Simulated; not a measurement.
# MgSnO3 (model cell, started as cubic perovskite with Sn in the octahedra): a soft mode frozen in, part 2 of 2

Aim: this structure of MgSnO3 (model cell, started as cubic perovskite with Sn in the octahedra) is to be tested for unstable modes, and one is followed downhill.

DFT PBEsol, scalar-relativistic, plane waves, PAW; PAW set soft_1.

So far, highest frequency on the path or at a solved wavevector (cm⁻¹): step 2 (response at finite wavevector) 891. Also lowest frequency on the path (cm⁻¹): step 2 -325.

The structure was built from a prototype and need not be the compound's stable phase.

## (5) Energy along the mode, all amplitudes (two of the runs are shown above)

An imaginary frequency means negative curvature, so the energy should fall and then rise again as anharmonic terms take over.

This step gave:

- depth at the lowest point sampled: 235.1 meV/atom
- largest atomic shift at that point: 0.6 Å

Energy from the parent against largest atomic shift:

```
largest atomic shift (Å)  energy from the parent (meV/atom)
                   0.000                                  0
                   0.040                              -1.96
                   0.080                              -7.75
                   0.140                              -23.1
                   0.220                              -54.0
                   0.320                               -104
                   0.450                               -173
                   0.600                               -235
```

Displacement at unit largest shift by atom:

```
atom  x (Å)  y (Å)  z (Å)  size
 Mg1   0.00   0.00   0.00  0.00
 Mg2   0.00   0.00   0.00  0.00
 Sn3   0.00   0.00   0.00  0.00
 Sn4   0.00   0.00   0.00  0.00
  O5   0.00   1.00   0.00  1.00
  O6   0.00  -1.00   0.00  1.00
  O7   0.00   0.00  -1.00  1.00
  O8   0.00   0.00   1.00  1.00
  O9   0.00   0.00   0.00  0.00
 O10   0.00   0.00   0.00  0.00
```

The lowest of the steps tried is the last one, at 0.6 Å, 235 meV/atom below the parent; the bottom of the well need not coincide with a step.

## (6) Relaxation from the frozen mode

Starting from the lowest point found, all atoms and the cell are let go, so that strain and other modes of the same symmetry can join in.

Input file input.yaml:

```yaml
crystal:
  lattice:
    - [-3.9858775945, 0.0, 0.0]
    - [0.0, -3.9858775945, -3.9858775945]
    - [0.0, -3.9858775945, 3.9858775945]
  atoms:
    - { symbol: Mg, position: [0.0, 0.5, 0.5] }
    - { symbol: Mg, position: [0.0, 0.0, 0.0] }
    - { symbol: Sn, position: [0.5, 0.0, 0.5] }
    - { symbol: Sn, position: [0.5, 0.5, 0.0] }
    - { symbol: O, position: [0.5, 0.1747342667, 0.1747342667] }
    - { symbol: O, position: [0.5, 0.8252657333, 0.8252657333] }
    - { symbol: O, position: [0.5, 0.3252657333, 0.6747342667] }
    - { symbol: O, position: [0.5, 0.6747342667, 0.3252657333] }
    - { symbol: O, position: [0.0, 0.0, 0.5] }
    - { symbol: O, position: [0.0, 0.5, 0.0] }
kpoints:
  mp_grid: { grid: [6, 6, 6] }
hamiltonian:
  xc: pbesol
  pseudopotentials: { kind: paw, paw: { folder: soft_1 }, xc_functional: pbe }
scf:
  occupations: { method: fixed }
output:
  forces: true
  stress: true
  eigenvalues: true
relax:
  adjacent_minimum: "off"
  f_tol: 0.002
  max_steps: 120
  cell: { stress_tol: 0.03 }
```

The run is started by

```
> dft run input.yaml --threads 8 --pin off --max-ram 16384MiB --backend cpu --events-out ev --progress --plain --runs-dir out
```

Numbers of over 12 decimals in the logs are rounded to 6 here.

What it wrote:

```text
[...]
Crystal: 10 atoms, lattice volume = 126.649 Å³
Basis set: ecut = 420 eV, 2465 PW (Γ), exchange–correlation on 54×80×80 points (8 copies of the dense FFT grid, shifted against one another)
Bands: 52, of which v1, the nominal top of the filled ones, is band 42 counted from 1 (41 counted from 0)
Symmetry: 16 space group operations
[...]
k-points: 40 of 216
[...]
SCF iter   1: F=—  HF=-19091.714202 eV  |F-HF|=—  |Δ(HF+E_count)|=         —  Δρ=6.31e-2  dr2=3.32e0  ethr=3.10e-3  ⟨swp⟩=4.2  Hψ=7787  notcnv=0  defer=303
[...]
SCF iter   9: F=-19091.241132 eV  HF=-19091.241132 eV  |F-HF|=8.32e-9  |Δ(HF+E_count)|=   1.88e-7  Δρ=4.04e-6  dr2=1.50e-8  ethr=1.19e-10  ⟨swp⟩=14.1  Hψ=11770  notcnv=0
SCF 1 converged in 9 iterations: F = -19091.241132 eV  dr2 = 1.50e-8
[...]
relax step   1: F+E_penalty+E_count = -19091.24113207 eV  Δ(F+E_penalty+E_count) = +0.000e0 eV  max|allowed force component| = 6.994e-1 eV/Å  Δτ_max = 0.0000 Å  P = -8.220 GPa  Ω = 126.649 Å³  (9 SCF iters, dr2 threshold 1.00e-7 eV, accepted)
Crystal: 10 atoms, lattice volume = 117.291 Å³
Basis set: ecut = 420 eV, 2313 PW (Γ), exchange–correlation on 54×80×80 points (8 copies of the dense FFT grid, shifted against one another)
[...]
iter 1 solved again at ethr=1.24e-4 eV; its pass at ethr=3.10e-3 eV (dr2=1.04e-1 eV) is discarded
[...]
SCF iter   7: F=-19091.613868 eV  HF=-19091.613868 eV  |F-HF|=2.28e-7  |Δ(HF+E_count)|=   1.08e-6  Δρ=1.97e-5  dr2=3.27e-7  ethr=1.19e-9  ⟨swp⟩=14.3  Hψ=12339  notcnv=0
SCF 2 converged in 7 iterations: F = -19091.613868 eV  dr2 = 3.27e-7
relax step   2: F+E_penalty+E_count = -19091.61386798 eV  Δ(F+E_penalty+E_count) = -3.727e-1 eV  max|allowed force component| = 4.308e-1 eV/Å  Δτ_max = 0.1534 Å  P = +0.753 GPa  Ω = 117.291 Å³  energy of the carried Pulay correction = +2.116e-2 eV  (7 SCF iters, dr2 threshold 1.00e-6 eV, accepted)
Crystal: 10 atoms, lattice volume = 118.945 Å³
Basis set: ecut = 420 eV, 2353 PW (Γ), exchange–correlation on 54×80×80 points (8 copies of the dense FFT grid, shifted against one another)
[...]
SCF iter   6: F=-19091.656282 eV  HF=-19091.656282 eV  |F-HF|=1.18e-7  |Δ(HF+E_count)|=   1.98e-6  Δρ=1.60e-5  dr2=2.42e-7  ethr=1.19e-9  ⟨swp⟩=13.8  Hψ=12096  notcnv=0
SCF 3 converged in 6 iterations: F = -19091.656282 eV  dr2 = 2.42e-7
relax step   3: F+E_penalty+E_count = -19091.65628235 eV  Δ(F+E_penalty+E_count) = -4.241e-2 eV  max|allowed force component| = 1.370e-1 eV/Å  Δτ_max = 0.0530 Å  P = -0.603 GPa  Ω = 118.945 Å³  energy of the carried Pulay correction = +1.730e-2 eV  (6 SCF iters, dr2 threshold 1.00e-6 eV, accepted)
[...]
relax step   4: F+E_penalty+E_count = -19091.66217138 eV  Δ(F+E_penalty+E_count) = -5.889e-3 eV  max|allowed force component| = 4.250e-2 eV/Å  Δτ_max = 0.0101 Å  P = -0.082 GPa  Ω = 118.489 Å³  energy of the carried Pulay correction = +1.836e-2 eV  (5 SCF iters, dr2 threshold 1.00e-6 eV, accepted)
[...]
relax step   5: F+E_penalty+E_count = -19091.66305109 eV  Δ(F+E_penalty+E_count) = -8.797e-4 eV  max|allowed force component| = 1.455e-2 eV/Å  Δτ_max = 0.0049 Å  P = -0.162 GPa  Ω = 118.575 Å³  energy of the carried Pulay correction = +1.816e-2 eV  (5 SCF iters, dr2 threshold 1.00e-6 eV, accepted)
[...]
relax step   6: F+E_penalty+E_count = -19091.66348656 eV  Δ(F+E_penalty+E_count) = -4.355e-4 eV  max|allowed force component| = 2.466e-3 eV/Å  Δτ_max = 0.0012 Å  P = +0.061 GPa  Ω = 118.427 Å³  energy of the carried Pulay correction = +1.850e-2 eV  (5 SCF iters, dr2 threshold 9.48e-8 eV, accepted)
[...]
relax step   7: F+E_penalty+E_count = -19091.66340928 eV  Δ(F+E_penalty+E_count) = +7.728e-5 eV  max|allowed force component| = 9.124e-6 eV/Å  Δτ_max = 0.0002 Å  P = +0.001 GPa  Ω = 118.464 Å³  energy of the carried Pulay correction = +1.842e-2 eV  (4 SCF iters, dr2 threshold 2.03e-8 eV, accepted)
[...]
relax step   8: F+E_penalty+E_count = -19091.65090408 eV  Δ(F+E_penalty+E_count) = +1.251e-2 eV  max|allowed force component| = 2.221e-5 eV/Å  Δτ_max = 0.0000 Å  P = -0.218 GPa  Ω = 118.464 Å³  stress off target by 2.29e-1 GPa  SCF on the basis re-selected at this cell (its energy is not comparable with the rows above)  (6 SCF iters)
[...]
relax step   9: F+E_penalty+E_count = -19091.65138081 eV  Δ(F+E_penalty+E_count) = -4.767e-4 eV  max|allowed force component| = 1.486e-4 eV/Å  Δτ_max = 0.0003 Å  P = -0.002 GPa  Ω = 118.307 Å³  energy of the carried Pulay correction = +3.657e-4 eV  (5 SCF iters, dr2 threshold 1.31e-7 eV, accepted)
[...]
SCF iter   6: F=-19091.651067 eV  HF=-19091.651067 eV  |F-HF|=3.64e-12  |Δ(HF+E_count)|=  2.18e-11  Δρ=1.17e-7  dr2=1.29e-11  ethr=1.00e-12  ⟨swp⟩=13.8  Hψ=11347  notcnv=0
SCF 10 converged in 6 iterations: F = -19091.651067 eV  dr2 = 1.29e-11
relax step  10: F+E_penalty+E_count = -19091.65106694 eV  Δ(F+E_penalty+E_count) = +3.139e-4 eV  max|allowed force component| = 1.452e-4 eV/Å  Δτ_max = 0.0000 Å  P = -0.005 GPa  Ω = 118.307 Å³  stress off target by 7.00e-3 GPa  SCF on the basis re-selected at this cell (its energy is not comparable with the rows above)  (6 SCF iters)
[...]
SCF converged after 6 iterations
Free energy (F): -19091.651067 eV
[...]
Internal energy: -19091.651067 eV  (E = F + TS)
E sigma→0 (E₀):  -19091.651067 eV
Fermi energy:    8.420578 eV
[...]
--- Forces (eV/Å), atoms counted from 1 ---
  atom   1  Mg     0.00000000     0.00000000    -0.00000000
  atom   2  Mg    -0.00000000     0.00000000     0.00000000
  atom   3  Sn     0.00000000     0.00000000    -0.00000000
  atom   4  Sn    -0.00000000     0.00000000     0.00000000
  atom   5  O      0.00000000     0.00014521     0.00000000
  atom   6  O     -0.00000000    -0.00014521    -0.00000000
  atom   7  O      0.00000000    -0.00000000    -0.00014521
  atom   8  O     -0.00000000     0.00000000     0.00014521
  atom   9  O      0.00000000     0.00000000     0.00000000
  atom  10  O     -0.00000000    -0.00000000    -0.00000000
  max |Σ_I F_I| component: 8.67e-19 eV/Å
--- Stress (GPa, compression-positive) ---
       -0.002086      -0.000000       0.000000
       -0.000000      -0.006998      -0.000000
        0.000000      -0.000000      -0.006998
  P = ⅓ Tr σ = -0.0054 GPa (-0.054 kbar)
--- Band table (eV; the first three rows and the last of 40) ---
  k-point 0: bands = [... 38 lower, 7.0486, 7.6214, 8.2052, 8.2052, 10.0007, 12.6193, 14.2386, 15.5266, ... 6 higher]
  k-point 1: bands = [... 38 lower, 7.0329, 7.3977, 8.0013, 8.1816, 10.5360, 12.7462, 14.2064, 15.0317, ... 6 higher]
  k-point 2: bands = [... 38 lower, 7.0508, 7.2347, 7.8678, 8.0979, 11.5415, 13.1175, 13.6604, 14.4121, ... 6 higher]
  k-point 39: bands = [... 38 lower, 7.8578, 7.8578, 8.4206, 8.4206, 14.5005, 14.5005, 15.2047, 15.2047, ... 6 higher]
--- Relaxed structure (8 steps of the walk, 8 accepted, 2 SCFs on fresh bases) ---
  F+E_penalty+E_count = -19091.65106694 eV   max|allowed force component| = 1.452e-4 eV/Å   (the final SCF, on the basis selected at the relaxed cell)
  cell:  # Å, volume = 118.3072 Å³
    - [-3.926199, 0, 0]
    - [0, -3.881543, -3.881543]
    - [0, -3.881543, 3.881543]
  atoms:
    - { symbol: Mg, position: [0, 0.5, 0.5] }
    - { symbol: Mg, position: [0, 0, 0] }
    - { symbol: Sn, position: [0.5, 0.0, 0.5] }
    - { symbol: Sn, position: [0.5, 0.5, 0.0] }
    - { symbol: O, position: [0.5, 0.160351, 0.160351] }
    - { symbol: O, position: [0.5, 0.839649, 0.839649] }
    - { symbol: O, position: [0.5, 0.339649, 0.660351] }
    - { symbol: O, position: [0.5, 0.660351, 0.339649] }
    - { symbol: O, position: [0, 0.0, 0.5] }
    - { symbol: O, position: [0, 0.5, 0.0] }
```

Elapsed: 27 s, on 8 threads of Arm Neoverse V2, shared host; peak memory 0.7 GiB; 3.3 min of CPU time.

Step by step:

```
step  energy less that of the first step (eV)  largest force component (eV/Å)  pressure (GPa)  volume (Å³)
   1                                   0.0000                          0.6994           -8.22       126.65
   2                                  -0.3727                          0.4308            0.75       117.29
   3                                  -0.4152                          0.1370           -0.60       118.95
   4                                  -0.4210                          0.0425           -0.08       118.49
   5                                  -0.4219                          0.0145           -0.16       118.58
   6                                  -0.4224                          0.0025            0.06       118.43
   7                                  -0.4223                          0.0000            0.00       118.46
  8*                                  -0.4098                          0.0000           -0.22       118.46
   9                                  -0.4102                          0.0001            0.00       118.31
 10*                                  -0.4099                          0.0001           -0.01       118.31
```

Relaxation steps marked * repeat the geometry before them on a plane-wave basis chosen anew for their cell, so energy and pressure can jump there.

Forces are held to the 16 operations that the run works with; a distortion that breaks them can't arise in this run.

```
     cell as run  before  after  change
           a (Å)   3.986  3.926  -1.5 %
           b (Å)   5.637  5.489  -2.6 %
           c (Å)   5.637  5.489  -2.6 %
volume (Å³/atom)   12.66  11.83  -6.6 %
```

The atoms that moved most (Å, as changes of fractional coordinates times the final cell):

```
atom     dx      dy      dz  length
  O5  0.000   0.112   0.000   0.112
  O8  0.000   0.000   0.112   0.112
  O7  0.000   0.000  -0.112   0.112
  O6  0.000  -0.112   0.000   0.112
```

The relaxed structure:

```cif
data_structure
_symmetry_space_group_name_H-M 'P 1'
_symmetry_Int_Tables_number 1
_cell_length_a 3.9262
_cell_length_b 5.4893
_cell_length_c 5.4893
_cell_angle_alpha 90.000
_cell_angle_beta 90.000
_cell_angle_gamma 90.000
_cell_volume 118.31
loop_
_atom_site_label
_atom_site_type_symbol
_atom_site_fract_x
_atom_site_fract_y
_atom_site_fract_z
_atom_site_occupancy
Mg1 Mg 0.00000 0.50000 0.50000 1
Mg2 Mg 0.00000 0.00000 0.00000 1
Sn3 Sn 0.50000 0.00000 0.50000 1
Sn4 Sn 0.50000 0.50000 0.00000 1
O5 O 0.50000 0.16035 0.16035 1
O6 O 0.50000 0.83965 0.83965 1
O7 O 0.50000 0.33965 0.66035 1
O8 O 0.50000 0.66035 0.33965 1
O9 O 0.00000 0.00000 0.50000 1
O10 O 0.00000 0.50000 0.00000 1
```

This step gave:

- pressure: -0.005361 GPa
- gap on the k-mesh: 1.580 eV
- volume per atom: 11.83 Å³

The distorted start has space group P4/mbm; the relaxation ends in P4/mbm.

## (7) The new phase in its own primitive cell

The relaxed structure is symmetrised, reduced to its primitive cell and relaxed tightly, as its phonons need.

input.yaml, the sections that differ from step 6:

```yaml
crystal:
  lattice:
    - [5.4893308202, 0.0, 0.0]
    - [0.0, 5.4893308202, 0.0]
    - [0.0, 0.0, 3.9261993899]
  atoms:
    - { symbol: Mg, position: [0.5, 0.0, 0.0] }
    - { symbol: Mg, position: [0.0, 0.5, 0.0] }
    - { symbol: Sn, position: [0.0, 0.0, 0.5] }
    - { symbol: Sn, position: [0.5, 0.5, 0.5] }
    - { symbol: O, position: [0.1603506089, 0.6603506089, 0.5] }
    - { symbol: O, position: [0.8396493911, 0.3396493911, 0.5] }
    - { symbol: O, position: [0.3396493911, 0.1603506089, 0.5] }
    - { symbol: O, position: [0.6603506089, 0.8396493911, 0.5] }
    - { symbol: O, position: [0.0, 0.0, 0.0] }
    - { symbol: O, position: [0.5, 0.5, 0.0] }
relax:
  adjacent_minimum: "off"
  f_tol: 0.001
  max_steps: 60
  cell: { stress_tol: 0.01 }
# kpoints, hamiltonian, scf, output: as in step 6
```

What it wrote:

```text
[...]
Crystal: 10 atoms, lattice volume = 118.307 Å³
Basis set: ecut = 420 eV, 2337 PW (Γ), exchange–correlation on 80×80×54 points (8 copies of the dense FFT grid, shifted against one another)
Bands: 52, of which v1, the nominal top of the filled ones, is band 42 counted from 1 (41 counted from 0)
Symmetry: 16 space group operations
[...]
k-points: 40 of 216
[...]
- { symbol: Sn, position: [0.0, 0.0, 0.500000] }
    - { symbol: Sn, position: [0.500000, 0.500000, 0.500000] }
    - { symbol: O, position: [0.160351, 0.660351, 0.500000] }
    - { symbol: O, position: [0.839649, 0.339649, 0.500000] }
    - { symbol: O, position: [0.339649, 0.160351, 0.500000] }
    - { symbol: O, position: [0.660351, 0.839649, 0.500000] }
    - { symbol: O, position: [0.0, 0.0, 0.0] }
    - { symbol: O, position: [0.500000, 0.500000, 0.0] }
[key lines of the parts left out:]
SCF converged after 7 iterations
Free energy (F): -19091.651067 eV
Fermi energy:    8.420580 eV
P = ⅓ Tr σ = -0.0054 GPa (-0.054 kbar)
```

The job ended after 6 s (8 threads; peak memory 0.66 GiB; 43 s of CPU time).

Little changed from the start: no atom moved by 0.005 Å and no cell edge by 0.1 %.

This step gave:

* pressure: -0.005358 GPa
* direct gap on mesh: 1.796 eV

The largest force component left is 0.10 meV/Å and the pressure is -0.005 GPa, within the tolerances set. The cell now holds 11.83 Å³/atom.

## (8) The phases reached

The phases reached along the modes that were followed are set side by side.

Energies are those of the first relaxation, on the mesh of the frozen mode; space group, volume and gap are those of the last relaxation. Phases, by row:

```
                   mode frozen in  space group  energy from parent (meV/atom)  volume (Å³/atom)  gap on mesh (eV)  lowest zone-centre optical mode (cm⁻¹)  largest shift (Å)
                           parent        Pm-3m                              0             12.66             0.974                                       –                  –
q = (-0.5, -0.5, -0.5), 325i cm⁻¹       I4/mcm                         -278.3             11.84              1.61                                  -288.4              0.697
q = (-0.5, -0.5, -0.5), 325i cm⁻¹         R-3c                         -516.4             11.51             2.208                                       –              0.726
q = (-0.5, -0.5, -0.5), 325i cm⁻¹         Imma                         -500.8             11.42             1.377                                       –              0.861
   q = (0, -0.5, -0.5), 323i cm⁻¹       P4/mbm                         -276.1             11.83              1.58                                       –              0.696
```

## (9) What came out

```
unstable mode of the parent                                                      : q = (0, -0.5, -0.5), 323i cm⁻¹
depth at the lowest point sampled                                                : 235 meV/atom
largest atomic shift at that point                                               : 0.6 Å
space group reached (within 0.01 Å)                                              : P4/mbm
energy gained over the parent (first relaxation, on the mesh of the frozen mode) : 276 meV/atom
volume per atom, phase reached                                                   : 11.8 Å³
gap on the k-mesh, phase reached                                                 : 1.58 eV
```

In words: Along this mode the structure falls into P4/mbm, 276 meV/atom below the parent. At the parent's cell the well is 235.1 meV/atom deep on the steps tried, with its lowest point at a shift of 0.6 Å. That is the last step tried, so the steps alone don't bracket the bottom of the well. Relaxing atoms and cell changes the gain by +40.99 meV/atom against the lowest step (energies at zero smearing). The modes of the phase reached were not computed on this path. Of the 4 patterns followed to their end from this parent, this one ends 240 meV/atom above the lowest, R-3c. Each path keeps the symmetry of its pattern, so a lower phase may lie along a pattern not tried. The q mesh stands for a supercell only 8.0 Å across, so branches between the solved wavevectors are rough. Spin-orbit coupling is left out, which can matter for the heavy elements here. The PAW files were made for PBE and serve the other functionals too. The starting cell was built on a prototype and not taken from a measurement, so the phase need not exist.

[Logs are printed without paths, hosts, clocks, repeated set-up lines and the standing remarks that a program may print on its own settings, such as how far it seeks lower states.]

[Hosts, paths, dates, database ids (printed as entryN), source tags and the programs' standing remarks are cut or masked in the printed files.]
